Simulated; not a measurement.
# V(100) with 4 thermally displaced layers, 2x2: scattering by thermal displacements, part 2 of 2

Aim: the resistivity of V at 80 K from frozen thermal displacements between perfect leads.

unnamed code; plane-wave DFT, PBE, PAW files; ballistic transport by layer matching (Landauer), zero bias; PAW set soft_1.

So far, open channels per spin nearest the Fermi level: step 2 (with 4 displaced layers) 10.0.

## 3. With 8 displaced layers

Each atom of 8 layers is moved at random, by amounts drawn from a normal law 0.0491 Å wide in each direction from the Debye model (380 K) at 80 K. A fresh draw is used; the growth of the resistance with length is what counts.

System of this step: V(100) with 8 thermally displaced layers, 2x2. The cell holds 72 atoms: 72 V. Its edges and angles: a = 6.052 Å, b = 6.052 Å, c = 27.234 Å, α = 90.0°, β = 90.0°, γ = 90.0°. It derives from V. Regions: lead, 40 atoms (40 V); scattering region, 32 atoms (32 V). The structure is stacked along c, and the current runs across the ab planes.

File input.yaml:

```yaml
crystal:
  lattice:
    - [6.052, 0.0, 0.0]
    - [0.0, 6.052, 0.0]
    - [0.0, 0.0, 27.234]
  atoms:
    - { symbol: V, position: [0.0, 0.0, 0.0277777778] }
    - { symbol: V, position: [0.0, 0.5, 0.0277777778] }
    - { symbol: V, position: [0.5, 0.0, 0.0277777778] }
    - { symbol: V, position: [0.5, 0.5, 0.0277777778] }
    - { symbol: V, position: [0.25, 0.25, 0.0833333333] }
    - { symbol: V, position: [0.25, 0.75, 0.0833333333] }
    - { symbol: V, position: [0.75, 0.25, 0.0833333333] }
    - { symbol: V, position: [0.75, 0.75, 0.0833333333] }
    - { symbol: V, position: [0.0, 0.0, 0.1388888889] }
    - { symbol: V, position: [0.0, 0.5, 0.1388888889] }
    - { symbol: V, position: [0.5, 0.0, 0.1388888889] }
    - { symbol: V, position: [0.5, 0.5, 0.1388888889] }
    - { symbol: V, position: [0.25, 0.25, 0.1944444444] }
    - { symbol: V, position: [0.25, 0.75, 0.1944444444] }
    - { symbol: V, position: [0.75, 0.25, 0.1944444444] }
    - { symbol: V, position: [0.75, 0.75, 0.1944444444] }
    - { symbol: V, position: [0.0, 0.0, 0.25] }
    - { symbol: V, position: [0.0, 0.5, 0.25] }
    - { symbol: V, position: [0.5, 0.0, 0.25] }
    - { symbol: V, position: [0.5, 0.5, 0.25] }
    - { symbol: V, position: [0.2646168863, 0.2606695994, 0.3061998825] }
    - { symbol: V, position: [0.2401967616, 0.7499638631, 0.3067391249] }
    - { symbol: V, position: [0.7395473642, 0.2532056741, 0.3063305638] }
    - { symbol: V, position: [0.7556470806, 0.7403931046, 0.3043625612] }
    - { symbol: V, position: [0.9964591469, 0.9905092526, 0.3642470459] }
    - { symbol: V, position: [0.995976615, 0.5026689713, 0.3606449264] }
    - { symbol: V, position: [0.5128469111, 0.0107122519, 0.3622529929] }
    - { symbol: V, position: [0.482122652, 0.5004221175, 0.3623437401] }
    - { symbol: V, position: [0.2581452643, 0.2449868438, 0.4199516007] }
    - { symbol: V, position: [0.2392871804, 0.7446329414, 0.4183524836] }
    - { symbol: V, position: [0.7503979861, 0.2662456585, 0.417006551] }
    - { symbol: V, position: [0.7448628181, 0.7469367806, 0.4146994215] }
    - { symbol: V, position: [0.9896340229, 0.0051146063, 0.4732700156] }
    - { symbol: V, position: [0.0105029157, 0.49387779, 0.4752675417] }
    - { symbol: V, position: [0.497668388, 0.0127733689, 0.4714419455] }
    - { symbol: V, position: [0.4940329332, 0.5020265396, 0.4740818459] }
    - { symbol: V, position: [0.2513062906, 0.2452495323, 0.5253596708] }
    - { symbol: V, position: [0.2386292933, 0.7540783281, 0.5295621476] }
    - { symbol: V, position: [0.7486670577, 0.2412835451, 0.5293517997] }
    - { symbol: V, position: [0.7396120057, 0.7442147904, 0.528897421] }
    - { symbol: V, position: [0.9817443266, 0.0031346643, 0.5822846836] }
    - { symbol: V, position: [0.0008865997, 0.4993858242, 0.5836977287] }
    - { symbol: V, position: [0.5056319027, 0.9938472525, 0.5858952451] }
    - { symbol: V, position: [0.5058908886, 0.5068453074, 0.5854334857] }
    - { symbol: V, position: [0.2563898006, 0.2568481146, 0.6390251778] }
    - { symbol: V, position: [0.2384244074, 0.7489043624, 0.6375015184] }
    - { symbol: V, position: [0.7384571202, 0.2520968594, 0.6378638418] }
    - { symbol: V, position: [0.7416450693, 0.7415380033, 0.6393728224] }
    - { symbol: V, position: [0.0029099498, 0.0107292609, 0.6944193575] }
    - { symbol: V, position: [0.0084525747, 0.5113767478, 0.6965180969] }
    - { symbol: V, position: [0.4808099971, 0.0099684629, 0.6950567509] }
    - { symbol: V, position: [0.5034381094, 0.5030118139, 0.6951345236] }
    - { symbol: V, position: [0.25, 0.25, 0.75] }
    - { symbol: V, position: [0.25, 0.75, 0.75] }
    - { symbol: V, position: [0.75, 0.25, 0.75] }
    - { symbol: V, position: [0.75, 0.75, 0.75] }
    - { symbol: V, position: [0.0, 0.0, 0.8055555556] }
    - { symbol: V, position: [0.0, 0.5, 0.8055555556] }
    - { symbol: V, position: [0.5, 0.0, 0.8055555556] }
    - { symbol: V, position: [0.5, 0.5, 0.8055555556] }
    - { symbol: V, position: [0.25, 0.25, 0.8611111111] }
    - { symbol: V, position: [0.25, 0.75, 0.8611111111] }
    - { symbol: V, position: [0.75, 0.25, 0.8611111111] }
    - { symbol: V, position: [0.75, 0.75, 0.8611111111] }
    - { symbol: V, position: [0.0, 0.0, 0.9166666667] }
    - { symbol: V, position: [0.0, 0.5, 0.9166666667] }
    - { symbol: V, position: [0.5, 0.0, 0.9166666667] }
    - { symbol: V, position: [0.5, 0.5, 0.9166666667] }
    - { symbol: V, position: [0.25, 0.25, 0.9722222222] }
    - { symbol: V, position: [0.25, 0.75, 0.9722222222] }
    - { symbol: V, position: [0.75, 0.25, 0.9722222222] }
    - { symbol: V, position: [0.75, 0.75, 0.9722222222] }
kpoints:
  mp_grid: { grid: [4, 4, 1] }
hamiltonian:
  xc: pbe
  pseudopotentials: { kind: paw, paw: { folder: soft_1 } }
scf:
  occupations: { method: fermi_dirac, width: 0.1 }
output:
  transmission: { leads: [[0, 4]], kmesh: [8, 8], e_range: [-0.05, 0.05], de: 0.05 }
  write_potential: true
  write_density: true
  volumetric_format: npy
```

On the command line:

```sh
> dft run input.yaml --threads 4 --pin off --max-ram 15360MiB --backend cpu --events-out ev --progress --plain --runs-dir out
```

Numbers of over 12 decimals in the logs are rounded to 6 here.

The program printed:

```text
[...]
Crystal: 72 atoms, lattice volume = 997.492 Å³
Basis set: ecut = 420 eV, 19487 PW (Γ)
Bands: 562, of which v1, the nominal top of the filled ones, is band 468 counted from 1 (467 counted from 0)
Symmetry: 1 space group operations
[...]
k-points: 10 of 16 (time reversal used)
[...]
SCF iter   1: F=—  HF=-209713.143734 eV  |F-HF|=—  |Δ(HF+E_count)|=         —  Δρ=8.15e-2  dr2=7.39e1  ethr=3.10e-3  ⟨swp⟩=6.3  Hψ=20484  notcnv=0
[...]
SCF iter   9: F=-209694.770631 eV  HF=-209694.770631 eV  |F-HF|=7.32e-8  |Δ(HF+E_count)|=   1.13e-7  Δρ=2.74e-6  dr2=9.50e-8  ethr=1.07e-11  ⟨swp⟩=8.5  Hψ=16327  notcnv=0
SCF 1 converged in 9 iterations: F = -209694.770631 eV  dr2 = 9.50e-8
[...]
transmission: 117 of 1156 steps passed
transmission: 237 of 1156 steps passed
[...]
transmission: 1156 of 1156 steps passed
SCF converged after 9 iterations
Free energy (F): -209694.770631 eV
[...]
Internal energy: -209690.671035 eV  (E = F + TS)
E sigma→0 (E₀):  -209692.720833 eV
Entropy (-TS):   -4.099596 eV (-56.939 meV/atom)
Fermi energy:    16.059970 eV
[...]
--- Band table (eV; the first three rows and the last of 10) ---
  k-point 0: bands = [... 464 lower, 16.4300, 16.4319, 16.4368, 16.4391, 16.4448, 16.4465, 16.4630, 16.4737, ... 90 higher]
  k-point 1: bands = [... 464 lower, 16.2311, 16.2437, 16.2526, 16.2581, 16.2807, 16.2943, 16.3227, 16.3378, ... 90 higher]
  k-point 2: bands = [... 464 lower, 15.9700, 15.9899, 15.9934, 15.9968, 16.0045, 16.0067, 16.0150, 16.0180, ... 90 higher]
  k-point 9: bands = [... 464 lower, 15.5676, 15.5758, 15.5790, 15.5874, 15.5955, 15.5982, 15.6053, 15.6122, ... 90 higher]
--- Transmission ---
  basis      : 325 plane waves across, 34 finite elements along
  points     : 34, standing for a mesh of 8 x 8
[...]
channels       : 1.004688e1 a spin
[...]
junction   : crystal 0 to crystal 0, 0.70 to 26.42 Å
    transmission   : 7.293524e0 a spin
[...]
```

It took 22 min on 4 threads of Arm Neoverse V1, shared host; peak memory 9.5 GiB.

This step gave:

- free energy: -209694.7706 eV
- energy at zero smearing: -209692.7208 eV
- Fermi energy: 16.06 eV
- transmission per spin nearest the Fermi level: 7.294
- step of the lead's potential: 0.5 meV

Per spin. Transmission, zone mean against energy, zero at the Fermi level:

```csv
energy (eV),"transmission, zone mean"
-0.0500,7.46
0.0000,7.29
0.0500,6.97
```

Over the solved energies the transmission per spin lies between 6.97 and 7.46, out of 9.90 channels of the lead on average (up to 10.4).

## 4. With 12 displaced layers

Each atom of 12 layers is moved at random, by amounts drawn from a normal law 0.0491 Å wide in each direction from the Debye model (380 K) at 80 K. A fresh draw is used; the growth of the resistance with length is what counts.

System of this step: V(100) with 12 thermally displaced layers, 2x2. The cell holds 88 atoms: 88 V. Its edges and angles: a = 6.052 Å, b = 6.052 Å, c = 33.286 Å, α = 90.0°, β = 90.0°, γ = 90.0°. It derives from V. Regions: lead, 40 atoms (40 V); scattering region, 48 atoms (48 V). The structure is stacked along c, and the current runs across the ab planes.

File input.yaml:

```yaml
crystal:
  lattice:
    - [6.052, 0.0, 0.0]
    - [0.0, 6.052, 0.0]
    - [0.0, 0.0, 33.286]
  atoms:
    - { symbol: V, position: [0.0, 0.0, 0.0227272727] }
    - { symbol: V, position: [0.0, 0.5, 0.0227272727] }
    - { symbol: V, position: [0.5, 0.0, 0.0227272727] }
    - { symbol: V, position: [0.5, 0.5, 0.0227272727] }
    - { symbol: V, position: [0.25, 0.25, 0.0681818182] }
    - { symbol: V, position: [0.25, 0.75, 0.0681818182] }
    - { symbol: V, position: [0.75, 0.25, 0.0681818182] }
    - { symbol: V, position: [0.75, 0.75, 0.0681818182] }
    - { symbol: V, position: [0.0, 0.0, 0.1136363636] }
    - { symbol: V, position: [0.0, 0.5, 0.1136363636] }
    - { symbol: V, position: [0.5, 0.0, 0.1136363636] }
    - { symbol: V, position: [0.5, 0.5, 0.1136363636] }
    - { symbol: V, position: [0.25, 0.25, 0.1590909091] }
    - { symbol: V, position: [0.25, 0.75, 0.1590909091] }
    - { symbol: V, position: [0.75, 0.25, 0.1590909091] }
    - { symbol: V, position: [0.75, 0.75, 0.1590909091] }
    - { symbol: V, position: [0.0, 0.0, 0.2045454545] }
    - { symbol: V, position: [0.0, 0.5, 0.2045454545] }
    - { symbol: V, position: [0.5, 0.0, 0.2045454545] }
    - { symbol: V, position: [0.5, 0.5, 0.2045454545] }
    - { symbol: V, position: [0.252591447, 0.247088092, 0.2471948723] }
    - { symbol: V, position: [0.2491163614, 0.7434792242, 0.2515933635] }
    - { symbol: V, position: [0.7476572017, 0.2506772459, 0.2487467349] }
    - { symbol: V, position: [0.7458572568, 0.7499064308, 0.2478089032] }
    - { symbol: V, position: [0.0024394955, 0.9991394227, 0.2937054743] }
    - { symbol: V, position: [0.9805428404, 0.5041624554, 0.2950155753] }
    - { symbol: V, position: [0.4956999762, 0.9980840483, 0.2981340534] }
    - { symbol: V, position: [0.4995959586, 0.5007027528, 0.2932609444] }
    - { symbol: V, position: [0.2633650654, 0.2574436934, 0.3424829408] }
    - { symbol: V, position: [0.2503867748, 0.7574369336, 0.3414562795] }
    - { symbol: V, position: [0.7549748788, 0.2487652397, 0.3387349391] }
    - { symbol: V, position: [0.7583472225, 0.7343014333, 0.3405551571] }
    - { symbol: V, position: [0.9983406838, 0.9915391468, 0.3872680625] }
    - { symbol: V, position: [0.9983747004, 0.4964556333, 0.3871304619] }
    - { symbol: V, position: [0.4961334553, 0.0112689662, 0.3868820724] }
    - { symbol: V, position: [0.4961516779, 0.484225938, 0.3844345521] }
    - { symbol: V, position: [0.2588175925, 0.249589443, 0.4314005402] }
    - { symbol: V, position: [0.2633319034, 0.7395937082, 0.4309542702] }
    - { symbol: V, position: [0.7461658378, 0.2547570268, 0.4308393922] }
    - { symbol: V, position: [0.7450232652, 0.7369772246, 0.4328940549] }
    - { symbol: V, position: [0.0065403082, 0.9961350966, 0.4775136722] }
    - { symbol: V, position: [0.9895126023, 0.4961721216, 0.4793053612] }
    - { symbol: V, position: [0.5011012002, 0.0187442645, 0.4761115287] }
    - { symbol: V, position: [0.5047079192, 0.4984138371, 0.4781073727] }
    - { symbol: V, position: [0.2499414933, 0.2454469304, 0.5214474396] }
    - { symbol: V, position: [0.274875135, 0.74937249, 0.5197524696] }
    - { symbol: V, position: [0.7447378231, 0.2555010201, 0.5219897036] }
    - { symbol: V, position: [0.7610374682, 0.7581325811, 0.522502556] }
    - { symbol: V, position: [0.9961688537, 0.9918479253, 0.5671492882] }
    - { symbol: V, position: [0.9880482082, 0.509771416, 0.5705282822] }
    - { symbol: V, position: [0.4898087966, 0.99041286, 0.5655730627] }
    - { symbol: V, position: [0.4921801315, 0.4747979057, 0.5664968272] }
    - { symbol: V, position: [0.2605220349, 0.2471955161, 0.6148969723] }
    - { symbol: V, position: [0.2460329336, 0.7642845114, 0.6139302327] }
    - { symbol: V, position: [0.7469007682, 0.2707081315, 0.6131577309] }
    - { symbol: V, position: [0.740092064, 0.7516381208, 0.6135790776] }
    - { symbol: V, position: [0.0086512229, 0.9925226701, 0.6602779578] }
    - { symbol: V, position: [0.0069184537, 0.4945829705, 0.6593317125] }
    - { symbol: V, position: [0.4932600067, 0.0190318308, 0.6580522234] }
    - { symbol: V, position: [0.496324151, 0.4913527244, 0.658580341] }
    - { symbol: V, position: [0.2499523271, 0.2562291681, 0.7036449175] }
    - { symbol: V, position: [0.2484927929, 0.7385078467, 0.7033249425] }
    - { symbol: V, position: [0.7723582073, 0.2584477347, 0.7033927655] }
    - { symbol: V, position: [0.7391495309, 0.7420849759, 0.7045134581] }
    - { symbol: V, position: [0.0002817508, 0.9939609105, 0.7481021568] }
    - { symbol: V, position: [0.0115399326, 0.5036645799, 0.7494474697] }
    - { symbol: V, position: [0.4982097484, 0.9957038539, 0.7456690001] }
    - { symbol: V, position: [0.5009383787, 0.4913145409, 0.748520927] }
    - { symbol: V, position: [0.25, 0.25, 0.7954545455] }
    - { symbol: V, position: [0.25, 0.75, 0.7954545455] }
    - { symbol: V, position: [0.75, 0.25, 0.7954545455] }
    - { symbol: V, position: [0.75, 0.75, 0.7954545455] }
    - { symbol: V, position: [0.0, 0.0, 0.8409090909] }
    - { symbol: V, position: [0.0, 0.5, 0.8409090909] }
    - { symbol: V, position: [0.5, 0.0, 0.8409090909] }
    - { symbol: V, position: [0.5, 0.5, 0.8409090909] }
    - { symbol: V, position: [0.25, 0.25, 0.8863636364] }
    - { symbol: V, position: [0.25, 0.75, 0.8863636364] }
    - { symbol: V, position: [0.75, 0.25, 0.8863636364] }
    - { symbol: V, position: [0.75, 0.75, 0.8863636364] }
    - { symbol: V, position: [0.0, 0.0, 0.9318181818] }
    - { symbol: V, position: [0.0, 0.5, 0.9318181818] }
    - { symbol: V, position: [0.5, 0.0, 0.9318181818] }
    - { symbol: V, position: [0.5, 0.5, 0.9318181818] }
    - { symbol: V, position: [0.25, 0.25, 0.9772727273] }
    - { symbol: V, position: [0.25, 0.75, 0.9772727273] }
    - { symbol: V, position: [0.75, 0.25, 0.9772727273] }
    - { symbol: V, position: [0.75, 0.75, 0.9772727273] }
kpoints:
  mp_grid: { grid: [4, 4, 1] }
hamiltonian:
  xc: pbe
  pseudopotentials: { kind: paw, paw: { folder: soft_1 } }
scf:
  occupations: { method: fermi_dirac, width: 0.1 }
output:
  transmission: { leads: [[0, 4]], kmesh: [8, 8], e_range: [-0.05, 0.05], de: 0.05 }
  write_potential: true
  write_density: true
  volumetric_format: npy
```

The program printed:

```text
[...]
Crystal: 88 atoms, lattice volume = 1219.156 Å³
Basis set: ecut = 420 eV, 23843 PW (Γ)
Bands: 687, of which v1, the nominal top of the filled ones, is band 572 counted from 1 (571 counted from 0)
Symmetry: 1 space group operations
[...]
k-points: 10 of 16 (time reversal used)
[...]
SCF iter   1: F=—  HF=-256315.867787 eV  |F-HF|=—  |Δ(HF+E_count)|=         —  Δρ=8.27e-2  dr2=9.79e1  ethr=3.10e-3  ⟨swp⟩=6.3  Hψ=25229  notcnv=0
[...]
SCF iter  10: F=-256293.048612 eV  HF=-256293.048612 eV  |F-HF|=3.97e-8  |Δ(HF+E_count)|=   2.11e-8  Δρ=1.67e-6  dr2=4.17e-8  ethr=8.74e-12  ⟨swp⟩=9.8  Hψ=17107  notcnv=0
SCF 1 converged in 10 iterations: F = -256293.048612 eV  dr2 = 4.17e-8
[...]
transmission: 150 of 1428 steps passed
transmission: 294 of 1428 steps passed
[...]
transmission: 1428 of 1428 steps passed
SCF converged after 10 iterations
Free energy (F): -256293.048612 eV
[...]
Internal energy: -256288.003110 eV  (E = F + TS)
E sigma→0 (E₀):  -256290.525861 eV
Entropy (-TS):   -5.045502 eV (-57.335 meV/atom)
Fermi energy:    16.058250 eV
[...]
--- Band table (eV; the first three rows and the last of 10) ---
  k-point 0: bands = [... 568 lower, 16.4925, 16.5047, 16.5081, 16.5186, 16.5269, 16.5297, 16.5410, 16.5433, ... 111 higher]
  k-point 1: bands = [... 568 lower, 16.2622, 16.2777, 16.2864, 16.2996, 16.3101, 16.3149, 16.3287, 16.3335, ... 111 higher]
  k-point 2: bands = [... 568 lower, 15.9502, 15.9602, 15.9827, 15.9999, 16.0012, 16.0126, 16.0373, 16.0424, ... 111 higher]
  k-point 9: bands = [... 568 lower, 15.5897, 15.5945, 15.5968, 15.6010, 15.6125, 15.6164, 15.6247, 15.6306, ... 111 higher]
--- Transmission ---
  basis      : 325 plane waves across, 42 finite elements along
  points     : 34, standing for a mesh of 8 x 8
[...]
channels       : 1.004688e1 a spin
[...]
junction   : crystal 0 to crystal 0, 0.70 to 32.47 Å
    transmission   : 6.440649e0 a spin
[...]
```

The job ended after 31 min (4 threads; peak memory 7.2 GiB).

This step gave:

* free energy: -256293.0486 eV
* energy at zero smearing: -256290.5259 eV
* transmission per spin nearest the Fermi level: 6.441
* step of the lead's potential: 1.8 meV

Per spin. Table of transmission, zone mean by energy, zero at the Fermi level:

```
energy (eV)  transmission, zone mean
    -0.0500                     6.53
     0.0000                     6.44
     0.0500                     6.11
```

Over the solved energies the transmission per spin lies between 6.11 and 6.53, out of 9.90 channels of the lead on average (up to 10.4).

## 5. The fit

This step: plane-wave DFT, PBE, PAW files; ballistic transport by layer matching (Landauer), zero bias; resistivity from the slope of the area resistance; PAW set soft_1.

This step gave:

```yaml
resistivity: 14.91 µΩ cm
intercept: -0.004982 fΩ m²
scatter_about_the_fit: 1.29e-5 fΩ m²
```

Resistance, by row:

```csv
run,length (Å),T,channels N,RA (fΩ m²)
n4,6.052,8.461,9.984,0.08526
n8,12.1,7.239,9.901,0.1755
n12,18.16,6.36,9.901,0.2658
```

Area resistance against length of the displaced region:

```csv
length of the displaced region (Å),area resistance (fΩ m²)
6.05,0.0853
12.10,0.176
18.16,0.266
```

The area resistance goes from 0.085 to 0.27 fΩ m² between 6.1 and 18.2 Å, a slope of 15 µΩ cm.

By hand from the end points: (0.2658 − 0.08526) fΩ m² / (18.16 − 6.05) Å = 15 µΩ cm, since 1 fΩ m² per Å is 1000 µΩ cm.

## 6. Results

* resistivity from the slope: 14.9 µΩ cm
* area resistance over 6.05 Å: 0.0853 fΩ m²
* area resistance over 12.1 Å: 0.176 fΩ m²
* area resistance over 18.2 Å: 0.266 fΩ m²

In words: The slope gives 15 µΩ cm. The points scatter by 1.3e-5 fΩ m² about the line, with one random draw a length in a 2x2 cell, so the slope is a rough value. The mean square of the displacements drawn is 0.78, 0.99 and 1.2 of the nominal one at the three lengths; with each resistance scaled back by that, the slope is 9.6 µΩ cm, the value used below. Read with a model of isotropic scattering on a spherical Fermi surface and the lead's 2.1×10¹⁵ S/m², this slope means a mean free path near 40 Å; over these lengths the model's slope is 1.09 times its bulk resistivity, which would be 8.8 µΩ cm. This far under the Debye temperature the model doesn't describe a real metal: frozen displacements count zero-point motion as scattering and turn electrons through all angles, while in the metal the short-wave phonons freeze out. The measured value is 2.41 µΩ cm (CRC Handbook of Chemistry and Physics, 84th ed., 2003, Electrical Resistivity of Pure Metals); the scaled slope is 4.0 times that and the corrected value 3.7: clearly high.

[Logs are printed without paths, hosts, clocks, repeated set-up lines and the standing remarks that a program may print on its own settings, such as how far it seeks lower states.]

[Hosts, paths, dates, database ids (printed as entryN), source tags and the programs' standing remarks are cut or masked in the printed files.]
